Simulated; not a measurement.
# 1T-ZrS2 bilayer (AB) in a perpendicular field, part 2 of 4

Wanted: the out-of-plane response of the 1T-ZrS2 bilayer (AB). A positive field points along +c.

Plane-wave DFT, PBEsol-D3(BJ), built-in PAW (the session's first sound run).

So far. Step 2 (Relaxation): The lattice constant a goes from 3.680 to 3.598 Å.

## Step 3: Single point, field 0

A sawtooth potential applies the field, turning back in the middle of the vacuum. With the dipole correction the typed value is the field outside the slab. The induced dipole is small, so the SCF threshold is tight.

The cell differs from the one that the last finished run ended in (c 42.403 → 26.625 Å).

Contents of input.yaml:

```yaml
crystal:
  lattice:
    - [3.5982807871, 0.0, 0.0]
    - [-1.7991403936, 3.1162025716, 0.0]
    - [0.0, 0.0, 26.6253495419]
  atoms:
    - { symbol: S, position: [0.6666666667, 0.3333333333, 0.3380237313] }
    - { symbol: Zr, position: [0.0, 0.0, 0.3928415696] }
    - { symbol: S, position: [0.3333333333, 0.6666666667, 0.4475208653] }
    - { symbol: S, position: [0.0, 0.0, 0.5524791347] }
    - { symbol: Zr, position: [0.3333333333, 0.6666666667, 0.6071584304] }
    - { symbol: S, position: [0.6666666667, 0.3333333333, 0.6619762687] }
kpoints:
  mp_grid: { grid: [18, 18, 1] }
  band_path:
    path: [[0, 0, 0], [0.5, 0, 0], [0.33333333, 0.33333333, 0], [0, 0, 0]]
    npoints: 16
hamiltonian:
  xc: pbesol
  dispersion: d3bj
scf:
  occupations: { method: fermi_dirac, width: 0.05 }
  convergence: { dr2_threshold: 1.0e-10 }
efield:
  axis: 3
  dipole_correction: true
  ramp_position: 0.97
  ramp_width: 0.06
  amplitude: 0
output:
  dos: { projected: true, e_range: [-6, 5] }
  bader: true
  write_potential: true
  write_density: true
  volumetric_format: npy
  elf: true
```

The run is started by

```console
dft run input.yaml --threads 4 --pin off --max-ram 6144MiB --backend cpu --events-out ev --progress --plain --runs-dir out
```

Numbers of over 12 decimals in the logs are rounded to 6 here.

The program printed:

```text
[...]
Crystal: 6 atoms, lattice volume = 298.549 Å³
Basis set: ecut = 420 eV, 5777 PW (Γ)
Bands: 30, of which v1, the nominal top of the filled ones, is band 24 counted from 1 (23 counted from 0)
Symmetry: 6 space group operations
k-points: 37 of 324 (time reversal used)
[...]
SCF iter   1: F=—  HF=-11807.820848 eV  |F-HF|=—  |Δ(HF+E_count)|=         —  Δρ=3.53e-3  dr2=7.82e-2  ethr=1.77e-3  p=0.000 e·Å  D=7.39e-14 V/Å  ΔV_dip=-0.00 eV  dr2_dipole=8.12e-9  V_vac-E_F(+/−)=5.85/5.85 eV  ⟨swp⟩=7.1  Hψ=5476  notcnv=0
efield: sawtooth ramp at fractional position 0.9700 (set: `efield.ramp_position`, or a place that a band, a saddle search or an elastic batch's reference lends), width 0.0600; the density the first Hamiltonian is built on has a dipole p = 0.000 e·Å; the dipole correction subtracts the counter field D = 7.39e-14 V/Å, which shifts the + side's vacuum level by -0.00 eV against the − side's; the planar-averaged density in the ramp window peaks in size at 1.1e-5 e/Å³
[...]
SCF iter   2: F=—  HF=-11807.833418 eV  |F-HF|=—  |Δ(HF+E_count)|=   1.26e-2  Δρ=3.22e-3  dr2=1.68e-1  ethr=1.63e-4  p=-0.000 e·Å  D=-4.96e-5 V/Å  ΔV_dip=0.00 eV  dr2_dipole=1.51e-7  V_vac-E_F(+/−)=5.98/5.98 eV  ⟨swp⟩=3.0  Hψ=2363  notcnv=0  defer=25
[...]
SCF iter  14: F=-11807.808778 eV  HF=-11807.808778 eV  |F-HF|=5.82e-11  |Δ(HF+E_count)|=  1.82e-12  Δρ=7.74e-8  dr2=6.46e-11  ethr=1.00e-12  p=-0.000 e·Å  D=-2.91e-7 V/Å  ΔV_dip=0.00 eV  dr2_dipole=6.95e-15  V_vac-E_F(+/−)=5.95/5.95 eV  ⟨swp⟩=1.0  Hψ=2604  notcnv=0
SCF 1 converged in 14 iterations: F = -11807.808778 eV  dr2 = 6.46e-11
[...]
NSCF: frozen V_eff on 49 k-points
efield: sawtooth ramp at fractional position 0.9700 (kept from the solve that this one continues, or follows in the run), width 0.0600; the density the first Hamiltonian is built on has a dipole p = -0.000 e·Å; the dipole correction subtracts the counter field D = -2.91e-7 V/Å, which shifts the + side's vacuum level by +0.00 eV against the − side's; the planar-averaged density in the ramp window peaks in size at 5.7e-7 e/Å³
WARN: The output density's exchange-correlation potential varies sharply where the density is thin. Do not read a vacuum level from v_tot or v_xc, or from such a field of the output density. On a cell that repeats whose density bears no net charge and no dipole along the vacuum's axis use v_es (v_loc + v_h of the components); under efield.dipole_correction with no amplitude use v_es + v_field, which holds any externa [...]
SCF converged after 14 iterations
Free energy (F): -11807.808778 eV
[...]
Internal energy: -11807.808753 eV  (E = F + TS)
E sigma→0 (E₀):  -11807.808766 eV
Entropy (-TS):   -0.000025 eV (-0.004 meV/atom)
Fermi energy:    0.079674 eV
Dipole field:    D = -0.000000 V/Å  (p = -0.000000 e·Å, saw-weighted, corrected)
Work function:   Φ+ = 5.9529 eV   Φ− = 5.9529 eV
Levels:          The Fermi level and band energies are counted from a zero that moves with the ramp; work functions are not
[...]
--- Band table (eV; the first three rows and the last of 37) ---
  k-point 0: bands = [... 20 lower, -0.3677, -0.3677, -0.2516, -0.2516, 1.3113, 1.3113, 1.3328, 1.3328, ... 2 higher]
  k-point 1: bands = [... 20 lower, -0.5394, -0.4964, -0.4809, -0.3598, 1.3497, 1.3925, 1.4328, 1.4759, ... 2 higher]
  k-point 2: bands = [... 20 lower, -1.0493, -0.7296, -0.6012, -0.4979, 1.3410, 1.4333, 1.7298, 1.7916, ... 2 higher]
  k-point 36: bands = [... 20 lower, -2.2695, -2.2470, -1.7043, -1.7043, 2.1416, 2.1416, 2.7394, 2.8829, ... 2 higher]
--- Bader charges: 6 sites ---
  site symbol  charge [e]  shift [e]
     0      S     -1.0115     0.0007
     1     Zr      2.0227     0.0013
     2      S     -1.0111     0.0007
     3      S     -1.0112     0.0007
     4     Zr      2.0228     0.0013
     5      S     -1.0116     0.0007
  estimated error of the sums over rays = 7.5e-4 e
```

The job ended after 49 s (4 threads of Arm Neoverse N1, shared host; peak memory 0.74 GiB; 3.1 min of CPU time).

Numbers from this step:

* dipole along the normal: -3.29e-7 e·Å
* gap along the path: 0.7059 eV
* smallest direct gap along the path: 1.563 eV
* ionisation energy, upper face: 6.284 eV
* electron affinity, upper face: 5.578 eV
* gap, the smaller of path and mesh: 0.7059 eV

Running mean over a fixed 2.5 Å (it still follows the layers) of the planar mean; the ramp of the sawtooth is left out. Table of electron's electrostatic potential energy less the Fermi level by z:

z (Å), electron's electrostatic potential energy less the Fermi level (eV) and a bar from the least value:
```
        4       5.95 ##############################
        5       5.95 ##############################
        6       5.93 ##############################
        7       5.46 #############################
        8       1.77 ######################
        9      -3.72 ##########
       10      -8.73 
       11      -8.66 
       12      -3.21 ############
       13       0.97 ####################
       14      -0.02 ##################
       15      -5.93 ######
       16      -8.91 
       17      -7.87 ##
       18      -1.30 ###############
       19       3.48 #########################
       20       5.81 ##############################
       21       5.95 ##############################
       22       5.95 ##############################
       23       5.95 ##############################
```

The density of states has structure finer than the step of the table below, so its rows give means over 0.2 eV, whole bins alone (the curve runs from -6 to 1.88 eV). Peaks (eV: height): -3.88: 15.8, -3.74: 13.9, -3.66: 11.5, -3.33: 19.7, -2.88: 14.3, -2.80: 22.6, -2.44: 11.9.

The density of states by energy, zero at the Fermi level of the run, which the smearing sets inside the gap; means over each step:

| energy (eV) | density of states (states/eV a cell) |
| --- | --- |
| -5.2 | 0 |
| -5.0 | 0.710 |
| -4.8 | 1.82 |
| -4.6 | 3.07 |
| -4.4 | 4.60 |
| -4.2 | 4.85 |
| -4.0 | 3.23 |
| -3.8 | 11.3 |
| -3.6 | 6.17 |
| -3.4 | 6.53 |
| -3.2 | 6.35 |
| -3.0 | 8.24 |
| -2.8 | 11.8 |
| -2.6 | 4.51 |
| -2.4 | 7.96 |
| -2.2 | 3.06 |
| -2.0 | 5.17 |
| -1.8 | 5.39 |
| -1.6 | 6.11 |
| -1.4 | 7.47 |
| -1.2 | 4.79 |
| -1.0 | 4.61 |
| -0.8 | 1.91 |
| -0.6 | 2.51 |
| -0.4 | 0.273 |
| -0.2 | 0 |
| 0.0 | 0 |
| 0.2 | 0 |
| 0.4 | 0.462 |
| 0.6 | 1.10 |
| 0.8 | 1.85 |
| 1.0 | 2.72 |
| 1.2 | 3.64 |
| 1.4 | 5.26 |
| 1.6 | 3.53 |

Projected DOS per atom over height of the atomic layer and energy from the Fermi level. Layers: S Zr S S Zr S from below.

Ten even steps from '_' (0.00 states/eV) to '@' (1.81 states/eV), each cell a mean:
```
__**____**__
..@@....@@..
__++____++__
__::____::__
____________
____________
..__....__..
::__----__::
++..****..++
%%..%%%%..%%
++..****..++
==::++++::==
%%==++++==%%
@@@@%%%%@@@@
**==++++==**
##++####++##
==--====--==
::==****==::
..::::::::..
____________
____________
____________
```
Columns: height of the atomic layer (Å) from 9 to 17.6 (not evenly spaced); rows upwards: energy from the Fermi level (eV) from -5.96 to 1.87.

The electronic bands at the labelled points (eV, zero at the Fermi level of the run, which the smearing sets inside the gap):

| point | band 21 | band 22 | band 23 | band 24 | band 25 | band 26 | band 27 | band 28 |
| --- | --- | --- | --- | --- | --- | --- | --- | --- |
| Γ | -0.45 | -0.45 | -0.33 | -0.33 | 1.23 | 1.23 | 1.25 | 1.25 |
| halfway | -1.36 | -1.22 | -1.00 | -0.86 | 0.85 | 1.13 | 2.46 | 2.54 |
| M | -1.74 | -1.53 | -1.44 | -1.24 | 0.37 | 0.77 | 3.15 | 3.16 |
| halfway | -2.18 | -2.15 | -1.93 | -1.46 | 1.19 | 1.52 | 2.98 | 3.07 |
| K | -2.35 | -2.33 | -1.78 | -1.78 | 2.06 | 2.06 | 2.66 | 2.80 |
| halfway | -2.12 | -1.93 | -0.99 | -0.90 | 1.56 | 1.66 | 1.82 | 2.11 |
| Γ | -0.45 | -0.45 | -0.33 | -0.33 | 1.23 | 1.23 | 1.25 | 1.25 |

Valence density in the ca plane at fractional y = 0.000, with atoms of Zr and S within 0.2 Å of it. It is the smooth field of the valence electrons, not physical close to the nuclei.

Ten steps, logarithmic in the rise over the least value, from '0' (0.0 e/Å³) to '9' (3.9 e/Å³), each cell a mean:
```
00000000000000000011248999842211357667643222
00000000000000000112346888643221246676543233
00000000000000000123444454444321124455444444
00000000000000000234554333455432112233445555
00000000000000001234554333455432111223345555
00000000000000000134444434444432123344444445
00000000000000000123345676543321235665543333
00000000000000000012347999743211356777643222
00000000000000000011248999852111357647643221
```
Columns run along c (16.0 Å, from fractional 0.06 to 0.67 of the cell), rows up along a (3.6 Å). Atoms in or near the plane, at fractional coordinates: Zr at (0.39, 0.00), S at (0.55, 0.00).

ELF in the ca plane at fractional y = 0.000, with atoms of Zr and S within 0.2 Å of it. It is the smooth field of the valence electrons, not physical close to the nuclei.

Ten even steps from '0' (0.00) to '9' (0.88), each cell a mean:
```
00000000000000000000017858710000599537873100
00000000000000000123323787323310389999741123
00000000000000001357763121257741047887311147
00000000000000013578886313688872002332111258
00000000000000013688987423789873000111012258
00000000000000002478874211478861014664111258
00000000000000000245532454235520169998621135
00000000000000000011115888511100499878862111
00000000000000000000027616720000699205873100
```
Columns run along c (16.0 Å, from fractional 0.06 to 0.67 of the cell), rows up along a (3.6 Å). Atoms in or near the plane, at fractional coordinates: Zr at (0.39, 0.00), S at (0.55, 0.00).

Electrostatic potential energy in the ca plane at fractional y = 0.000, with atoms of Zr and S within 0.2 Å of it. With pseudopotentials it is smooth inside the atoms' cores, unlike the true potential.

Values in eV, 5 rows by 16 columns, each cell a mean:
```
  6   6   6   6   6   6   5  -1 -32 -27   1   5 -16 -26   0   3
  6   6   6   6   6   6   5   1  -6  -5   1   5   2  -2  -5  -1
  6   6   6   6   6   6   4  -1   1   1   0   5   5   0  -9  -4
  6   6   6   6   6   6   5   1 -13 -10   2   5  -1  -6  -3   1
  6   6   6   6   6   6   5  -2 -35 -31   1   4 -21 -29   0   4
```
Columns run along c (16.0 Å, from fractional 0.06 to 0.67 of the cell; values clipped at the 3rd and 97th percentile), rows up along a (3.6 Å). Atoms in or near the plane, at fractional coordinates: Zr at (0.39, 0.00), S at (0.55, 0.00).

The gap is 0.71 eV, with the valence edge 6.28 eV and the conduction edge 5.58 eV under the upper vacuum level.

## Step 4: Single point, field 0.1 V/Å

Edit input.yaml of step 3 so:

```diff
@@ -28,6 +28,4 @@
   ramp_width: 0.06
-  amplitude: 0
+  amplitude: 0.1
 output:
-  dos: { projected: true, e_range: [-6, 5] }
-  bader: true
   write_potential: true
@@ -35,2 +33 @@
   volumetric_format: npy
-  elf: true
```

The program printed:

```text
[...]
Crystal: 6 atoms, lattice volume = 298.549 Å³
Basis set: ecut = 420 eV, 5777 PW (Γ)
Bands: 30, of which v1, the nominal top of the filled ones, is band 24 counted from 1 (23 counted from 0)
Symmetry: 6 space group operations
k-points: 37 of 324 (time reversal used)
[...]
k-point 0: bands = [... 20 lower, -0.3818, -0.3818, -0.2381, -0.2381, 1.2787, 1.2787, 1.3649, 1.3649, ... 2 higher]
  k-point 1: bands = [... 20 lower, -0.5515, -0.4944, -0.4789, -0.3468, 1.3239, 1.4071, 1.4177, 1.5011, ... 2 higher]
  k-point 2: bands = [... 20 lower, -1.0405, -0.7426, -0.5889, -0.4961, 1.3246, 1.4491, 1.7084, 1.8124, ... 2 higher]
  k-point 36: bands = [... 20 lower, -2.3133, -2.2038, -1.7182, -1.6881, 2.1012, 2.1811, 2.7311, 2.8432, ... 2 higher]
[key lines of the parts left out:]
SCF converged after 17 iterations
Free energy (F): -11807.811768 eV
Fermi energy:    0.082631 eV
Dipole field:    D = 0.036242 V/Å  (p = 0.059795 e·Å, saw-weighted, corrected)
```

Run time: 32 s. Hardware: 4 threads; peak memory 0.72 GiB.

The dipole is 0.0598 e·Å, and the gap 0.688 eV.

## Step 5: Single point, field -0.1 V/Å

Edit input.yaml of step 4 so:

```diff
@@ -28,3 +28,3 @@
   ramp_width: 0.06
-  amplitude: 0.1
+  amplitude: -0.1
 output:
```

The program printed:

```text
[...]
Crystal: 6 atoms, lattice volume = 298.549 Å³
Basis set: ecut = 420 eV, 5777 PW (Γ)
Bands: 30, of which v1, the nominal top of the filled ones, is band 24 counted from 1 (23 counted from 0)
Symmetry: 6 space group operations
k-points: 37 of 324 (time reversal used)
[...]
k-point 0: bands = [... 20 lower, -0.3818, -0.3818, -0.2381, -0.2381, 1.2787, 1.2787, 1.3649, 1.3649, ... 2 higher]
  k-point 1: bands = [... 20 lower, -0.5515, -0.4944, -0.4789, -0.3468, 1.3239, 1.4071, 1.4177, 1.5011, ... 2 higher]
  k-point 2: bands = [... 20 lower, -1.0405, -0.7426, -0.5889, -0.4961, 1.3246, 1.4491, 1.7084, 1.8124, ... 2 higher]
  k-point 36: bands = [... 20 lower, -2.3133, -2.2038, -1.7182, -1.6881, 2.1012, 2.1811, 2.7311, 2.8432, ... 2 higher]
[key lines of the parts left out:]
SCF converged after 17 iterations
Free energy (F): -11807.811768 eV
Fermi energy:    0.082631 eV
Dipole field:    D = -0.036242 V/Å  (p = -0.059796 e·Å, saw-weighted, corrected)
```

The job ended after 32 s (4 threads; peak memory 0.72 GiB; 2.1 min of CPU time).

The dipole is -0.0598 e·Å, and the gap 0.688 eV.

## Step 6: Atoms held, field 0.5 V/Å

Edit input.yaml of step 5 so:

```diff
@@ -28,3 +28,3 @@
   ramp_width: 0.06
-  amplitude: -0.1
+  amplitude: 0.5
 output:
```

The program printed:

```text
[...]
Crystal: 6 atoms, lattice volume = 298.549 Å³
Basis set: ecut = 420 eV, 5777 PW (Γ)
Bands: 30, of which v1, the nominal top of the filled ones, is band 24 counted from 1 (23 counted from 0)
Symmetry: 6 space group operations
k-points: 37 of 324 (time reversal used)
[...]
k-point 0: bands = [... 20 lower, -0.5330, -0.5330, -0.1016, -0.1016, 1.1103, 1.1103, 1.5207, 1.5207, ... 2 higher]
  k-point 1: bands = [... 20 lower, -0.6442, -0.5684, -0.3419, -0.2115, 1.1582, 1.2415, 1.5703, 1.6540, ... 2 higher]
  k-point 2: bands = [... 20 lower, -0.9240, -0.8901, -0.4569, -0.4555, 1.1699, 1.5462, 1.5901, 1.9617, ... 2 higher]
  k-point 36: bands = [... 20 lower, -2.5298, -2.0012, -1.7486, -1.6058, 1.9354, 2.3222, 2.6049, 2.6904, ... 2 higher]
[key lines of the parts left out:]
SCF converged after 17 iterations
Free energy (F): -11807.883589 eV
Fermi energy:    0.102457 eV
Dipole field:    D = 0.181573 V/Å  (p = 0.299575 e·Å, saw-weighted, corrected)
```

The job ended after 32 s (4 threads; peak memory 0.73 GiB).

The dipole is 0.300 e·Å, and the gap 0.463 eV.

## Step 7: Single point, field -0.3 V/Å

Edit input.yaml of step 6 so:

```diff
@@ -28,4 +28,6 @@
   ramp_width: 0.06
-  amplitude: 0.5
+  amplitude: -0.3
 output:
+  dos: { projected: true, e_range: [-6, 5] }
+  bader: true
   write_potential: true
@@ -33 +35,2 @@
   volumetric_format: npy
+  elf: true
```

The program printed:

```text
[...]
Crystal: 6 atoms, lattice volume = 298.549 Å³
Basis set: ecut = 420 eV, 5777 PW (Γ)
Bands: 30, of which v1, the nominal top of the filled ones, is band 24 counted from 1 (23 counted from 0)
Symmetry: 6 space group operations
k-points: 37 of 324 (time reversal used)
[...]
k-point 36: bands = [... 20 lower, -2.4213, -2.1004, -1.7384, -1.6496, 2.0185, 2.2562, 2.6783, 2.7646, ... 2 higher]
--- Bader charges: 6 sites ---
  site symbol  charge [e]  shift [e]
     0      S     -0.9967     0.0007
     1     Zr      2.0227     0.0013
     2      S     -1.0183     0.0007
     3      S     -1.0039     0.0007
     4     Zr      2.0224     0.0013
     5      S     -1.0262     0.0007
  estimated error of the sums over rays = 8.8e-4 e
[key lines of the parts left out:]
SCF converged after 14 iterations
Free energy (F): -11807.835692 eV
Fermi energy:    0.095182 eV
Dipole field:    D = -0.108790 V/Å  (p = -0.179491 e·Å, saw-weighted, corrected)
```

Run time: 53 s. Hardware: 4 threads; peak memory 0.74 GiB.

The dipole is -0.179 e·Å, and the gap 0.590 eV.

## Step 8: Response, atoms held

This step: plane-wave DFT, PBEsol-D3(BJ), built-in PAW; response to a field along the normal, atoms held.

The dipoles give the slope, and the difference of two potentials shows where the field is screened.

Numbers from this step:

- equivalent conductor thickness p/(ε₀AE): 9.650 Å
- distance between the outer atoms: 8.625 Å

The dipole of the cell by applied field:

| applied field (V/Å) | dipole of the cell (e·Å) |
| --- | --- |
| -0.300 | -0.179 |
| -0.100 | -0.0598 |
| 0.000 | -3.3e-7 |
| 0.100 | 0.0598 |
| 0.500 | 0.300 |

Local field over the applied field, running mean. From the potentials at -0.1 and 0.1 V/Å; running mean over 2.5 Å. Table of local field over applied field by z:

| z (Å) | local field over applied field |
| --- | --- |
| 5 | 0.998 |
| 6 | 0.978 |
| 7 | 0.842 |
| 8 | 0.510 |
| 9 | 0.185 |
| 10 | 0.0609 |
| 11 | 0.0579 |
| 12 | 0.147 |
| 13 | 0.261 |
| 14 | 0.233 |
| 15 | 0.0994 |
| 16 | 0.0516 |
| 17 | 0.0821 |
| 18 | 0.292 |
| 19 | 0.644 |
| 20 | 0.919 |
| 21 | 0.991 |
| 22 | 0.999 |

Electrons, planar mean, per unit field. The induced electron density by z:

| z (Å) | induced electron density (e/Å³ per V/Å) |
| --- | --- |
| 4.5 | 2.4e-6 |
| 5.0 | 8.2e-6 |
| 5.5 | 2.8e-5 |
| 6.0 | 9.2e-5 |
| 6.5 | 2.8e-4 |
| 7.0 | 8.5e-4 |
| 7.5 | 0.00216 |
| 8.0 | 0.00374 |
| 8.5 | 0.00271 |
| 9.0 | 5.4e-4 |
| 9.5 | 3.4e-4 |
| 10.0 | -5.4e-4 |
| 10.5 | 4.3e-5 |
| 11.0 | 4.8e-4 |
| 11.5 | -2.2e-4 |
| 12.0 | -5.4e-4 |
| 12.5 | -0.00225 |
| 13.0 | -0.00154 |
| 13.5 | 9.6e-4 |
| 14.0 | 0.00239 |
| 14.5 | 9.1e-4 |
| 15.0 | 2.9e-4 |
| 15.5 | -3.7e-4 |
| 16.0 | -2.1e-4 |
| 16.5 | 4.7e-4 |
| 17.0 | -6.8e-5 |
| 17.5 | -5.2e-4 |
| 18.0 | -0.00198 |
| 18.5 | -0.00385 |
| 19.0 | -0.00260 |
| 19.5 | -0.00109 |
| 20.0 | -3.8e-4 |
| 20.5 | -1.2e-4 |
| 21.0 | -3.7e-5 |
| 21.5 | -1.1e-5 |
| 22.0 | -3.2e-6 |

The smaller of the gaps on the path and on the k-mesh, counted as 0 under 0.03 eV. Table of gap by applied field:

| applied field (V/Å) | gap (eV) |
| --- | --- |
| -0.300 | 0.590 |
| -0.100 | 0.688 |
| 0.000 | 0.706 |
| 0.100 | 0.688 |
| 0.500 | 0.463 |

By hand: between -0.1 and 0.1 V/Å the dipole changes by 0.1196 e·Å, a slope of 0.5980 e·Å²/V. A perfect conductor of thickness t has p = ε₀AEt, so t = 180.95 × 0.5980 / 11.213 = 9.65 Å (e/ε₀ = 180.95 V·Å, A in Å²).

The induced dipole is that of a conductor 9.65 Å thick.

[end of part 2 of 4]

[Logs are printed without paths, hosts, clocks, repeated set-up lines and the standing remarks that a program may print on its own settings, such as how far it seeks lower states.]

[Hosts, paths, dates, database ids (printed as entryN), source tags and the programs' standing remarks are cut or masked in the printed files.]

[Maps of the electrostatic potential energy from the program leave out the sawtooth potential of an applied field or a dipole correction, so their vacuum need not be flat; planar profiles and work functions include it.]
